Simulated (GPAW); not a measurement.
## A GW run on InSe (GaSe-type monolayer) in GPAW, with inputs changed

Aim: change inputs of a GW run on InSe (GaSe-type monolayer) and see what moves.

Program: GPAW 26.7.0. Level of theory: PBE and many-body steps on it, plane waves. Results are calculated unless marked as measured.

**1. Set-up**

The cell holds 4 atoms: 2 In and 2 Se. Cell: a = 4.068 Å, b = 4.068 Å, c = 16.000 Å, α = 90.0°, β = 90.0°, γ = 120.0°. Vacuum lies along c.

Coordinates:

```
In Se
1.0
     4.06792    0.00000    0.00000
    -2.03396    3.52293    0.00000
     0.00000    0.00000   16.00000
In Se
2 2
Direct
  0.33333 0.66667 0.58804
  0.33333 0.66667 0.41196
  0.66667 0.33333 0.66804
  0.66667 0.33333 0.33196
```

The structure was relaxed with PBE. The runs that relaxed it are not among those shown.

**2. Base**

This step: GPAW 26.7.0; G0W0 on PBE, plane waves, PAW.

Now the one-shot GW correction: screening in the RPA, then the self-energy of the levels asked for.

run.py

```python
import json
import numpy as np
from gpaw.mpi import world
from gpaw.response.g0w0 import G0W0

gw = G0W0('full.gpw',
    filename='gw',
    kpts=[0, 1],
    bands=(17, 21),
    ecut=24,
    nbands=61,
    truncation='2D',
    integrate_gamma='sphere',
    q0_correction=True,
    frequencies={'type': 'nonlinear', 'domega0': 0.15, 'omega2': 15.0},
    eta=0.1,
    nblocksmax=True)
gw.calculate()
res = {mode: {k: v for k, v in r.items() if k != 'sigma_eskwn'}
       for mode, r in gw.all_results.items()}

if world.rank == 0:
    with open('result.json', 'w') as f:
        json.dump(res, f, default=lambda x: x.tolist())
```

Run with:

```console
$ mpirun -n 16 gpaw python run.py
```

Numbers of over 12 decimals in the logs are rounded to 6 here.

Log:

```text
Using integrator: PointIntegrator
NonLinearFrequencyDescriptor(from 0.000 to 34.053 eV, 118 points)
Nonperiodic BCs:  [False False  True]
Using integrator: PointIntegrator
NonLinearFrequencyDescriptor(from 0.000 to 34.053 eV, 118 points)
Nonperiodic BCs:  [False False  True]
Applying analytical 2D correction to W:
    Evaluating Gamma point contribution to W on a 17x17x1 grid
  ___  _ _ _
 |   || | | |
 | | || | | |
 |__ ||_____|
 |___|

BZ k-points: Symmetries present (total): 12

  [... matrices ...]
81 k-points: 9 x 9 x 1 Monkhorst-Pack grid
12 k-points in the irreducible part of the Brillouin zone
       k-points in crystal coordinates                weights
   0:     0.00000000    0.00000000    0.00000000          1/81
   1:     0.11111111    0.00000000    0.00000000          6/81
   2:     0.22222222   -0.11111111    0.00000000          6/81
   3:     0.22222222    0.00000000    0.00000000          6/81
   4:     0.33333333   -0.11111111    0.00000000         12/81
   5:     0.33333333    0.00000000    0.00000000          6/81
   6:     0.33333333    0.33333333    0.00000000          2/81
   7:     0.44444444   -0.22222222    0.00000000          6/81
   8:     0.44444444   -0.11111111    0.00000000         12/81
   9:     0.44444444    0.00000000    0.00000000          6/81
          ...
  11:     0.44444444    0.44444444    0.00000000          6/81

Distributing spins, k-points and bands (1 x 2 x 4) over 2 processes
Number of blocks: 8

Quasi particle states:
k-points (IBZ indices): [0, 1]
Band range: (17, 21)
  [... matrices ...]
Computational parameters:
Plane wave cut-off: 24 eV
Number of bands: 61
Coulomb cutoff: 2D
Broadening: 0.1 eV

fxc modes: GW
Kernel: RPA
Using full-frequency real axis integration
Summing all q:

Calculating screened Coulomb potential
2D Coulomb truncation
NonLinearFrequencyDescriptor(from 0.000 to 34.053 eV, 118 points)
Removing empty qpoint cache files...

Calculating chi0 body with:
    Ground state adapter containing:
    Number of spins: 1
    Number of kpoints: 81
    Number of irreducible kpoints: 12
    Number of completely occupied states: 19
    Number of partially occupied states: 19
    Occupied states memory: 9.27734375 M / cpu

    Linear response parametrization:
    q_c: [0.0, 0.0, 0.0]
    Number of frequency points: 118
    Planewave cutoff: 24.0
    Number of bands: 61
    Number of planewaves: 67
    Broadening (eta): 0.1
    comm.size: 16
    kncomm.size: 2
    blockcomm.size: 8

    Memory estimate of potentially large arrays:
        chi0_wGG: 1.010326 M / cpu
Integrating chi0 body.

Symmetries of q_c:
    Direct symmetries (Uq -> q): 12
    Indirect symmetries (TUq -> q): 12
In total 24 allowed symmetries.

  [... matrices ...]
12 groups of equivalent kpoints. 85.185185% reduction.

Integral kind: spectral function
Integrating chi0 head and wings.

Symmetries of q_c:
    Direct symmetries (Uq -> q): 12
    Indirect symmetries (TUq -> q): 12
In total 24 allowed symmetries.

  [... matrices ...]
12 groups of equivalent kpoints. 85.185185% reduction.

Integral kind: spectral function wings

Calculating chi0 body with:
    Ground state adapter containing:
    Number of spins: 1
    Number of kpoints: 81
    Number of irreducible kpoints: 12
    Number of completely occupied states: 19
    Number of partially occupied states: 19
    Occupied states memory: 9.27734375 M / cpu

[... the further q-points ...]

Results:
f:      Occupation numbers
eps:     KS-eigenvalues [eV]
vxc:     KS vxc [eV]
exx:     Exact exchange [eV]
sigma:   Self-energies [eV]
dsigma:  Self-energy derivatives
Z:       Renormalization factors
qp:      QP-energies [eV]

k-point 0 (0): (0.000, 0.000, 0.000)                GW
band       f     eps     vxc     exx   sigma  dsigma       Z      qp
                                                                   GW
  17   1.000  -1.375 -15.545 -17.772   2.206  -0.330   0.752  -1.390
  18   1.000  -0.955 -13.315 -15.309   1.747  -0.327   0.754  -1.141
  19   0.000   0.570 -13.223 -10.022  -1.630  -0.274   0.785   1.803
  20   0.000   1.776 -11.982  -8.118  -2.252  -0.264   0.791   3.052

k-point 1 (1): (0.111, 0.000, 0.000)                GW
band       f     eps     vxc     exx   sigma  dsigma       Z      qp
                                                                   GW
  17   1.000  -1.502 -15.385 -17.676   2.236  -0.335   0.749  -1.543
  18   1.000  -0.893 -13.480 -15.465   1.777  -0.319   0.758  -1.051
  19   0.000   1.133 -14.023 -10.630  -1.638  -0.283   0.779   2.500
  20   0.000   2.350 -12.484  -8.444  -2.310  -0.282   0.780   3.699
```

Wall time 41 s (16 MPI ranks of Arm Neoverse V2, shared host); peak memory 6.6 GiB; 11 min of CPU time.

Numbers from this step:

```
G0W0 gap on the points computed              : 2.854 eV
least direct G0W0 gap on the computed points : 2.944 eV
Z at the valence top                         : 0.7581
Z at the conduction bottom                   : 0.7852
starting gap on the mesh                     : 1.463 eV
k of the valence top                         : 0.1111, 0, 0
k of the conduction bottom                   : 0, 0, 0
```

The gap on the mesh goes from 1.46 eV to 2.85 eV, a correction of +1.39 eV.

**3. Correction for sheets without truncation**

Changes to run.py since step 2:

```diff
@@ -9,5 +9,4 @@
     bands=(17, 21),
-    ecut=24,
-    nbands=61,
-    truncation='2D',
+    ecut=32,
+    nbands=94,
     integrate_gamma='sphere',
```

Run with:

```console
$ mpirun -n 16 gpaw python run.py
```

Log:

```text
Using integrator: PointIntegrator
NonLinearFrequencyDescriptor(from 0.000 to 42.962 eV, 132 points)
Nonperiodic BCs:  [False False  True]
Using integrator: PointIntegrator
NonLinearFrequencyDescriptor(from 0.000 to 42.962 eV, 132 points)
Nonperiodic BCs:  [False False  True]

--- the script ended with ---
AssertionError
```

It took 12 s on 16 MPI ranks; peak memory 3.1 GiB.

The run stopped with an error after 12 s.

The fault put into this input: correction for sheets without truncation.

**4. The runs together**

Times are wall times on 16 MPI ranks of Arm Neoverse V2, shared host, good to a factor of about two.

```
 run   mesh  bands  screening cutoff (eV)  DFT gap (eV)  gap on the mesh (eV)  direct (eV)  time
base  9×9×1     61                     24         1.463                 2.854        2.944  41 s
```

**5. Outcome**

| Quantity | Value |
| --- | --- |
| base | 2.854 eV |
| known limits | not at the basis limit; no spin-orbit coupling |

**Reading.** Bands and cutoff are finite, so the gap is not at the basis limit. The miss can reach some tenths of an eV and take either sign; the mesh is an error of its own. These stock PAW sets were not made for GW; the filled d or f shell of Se lies in the frozen core, which bears on start and correction. In the G0W0 run levels were corrected at 2 k points alone, so a gap called «on the mesh» is the least over those, and an edge elsewhere would be missed. Mesh or cutoff lie under what a gap needs, so these runs test behaviour and cost; their gaps are not to be quoted. The many-body steps are scalar-relativistic: spin-orbit coupling is not in them.

[Paths, hosts, dates, memory and timing lines, banners, echoed tables and standing remarks are left out of the program output.]

[Logs are printed without paths, hosts, clocks, repeated set-up lines and the standing remarks that a program may print on its own settings, such as how far it seeks lower states.]

[Runs of the session that timed out or met a known fault of the program may be left out.]

[Hosts, paths, dates, database ids (printed as entryN), source tags and the programs' standing remarks are cut or masked in the printed files.]
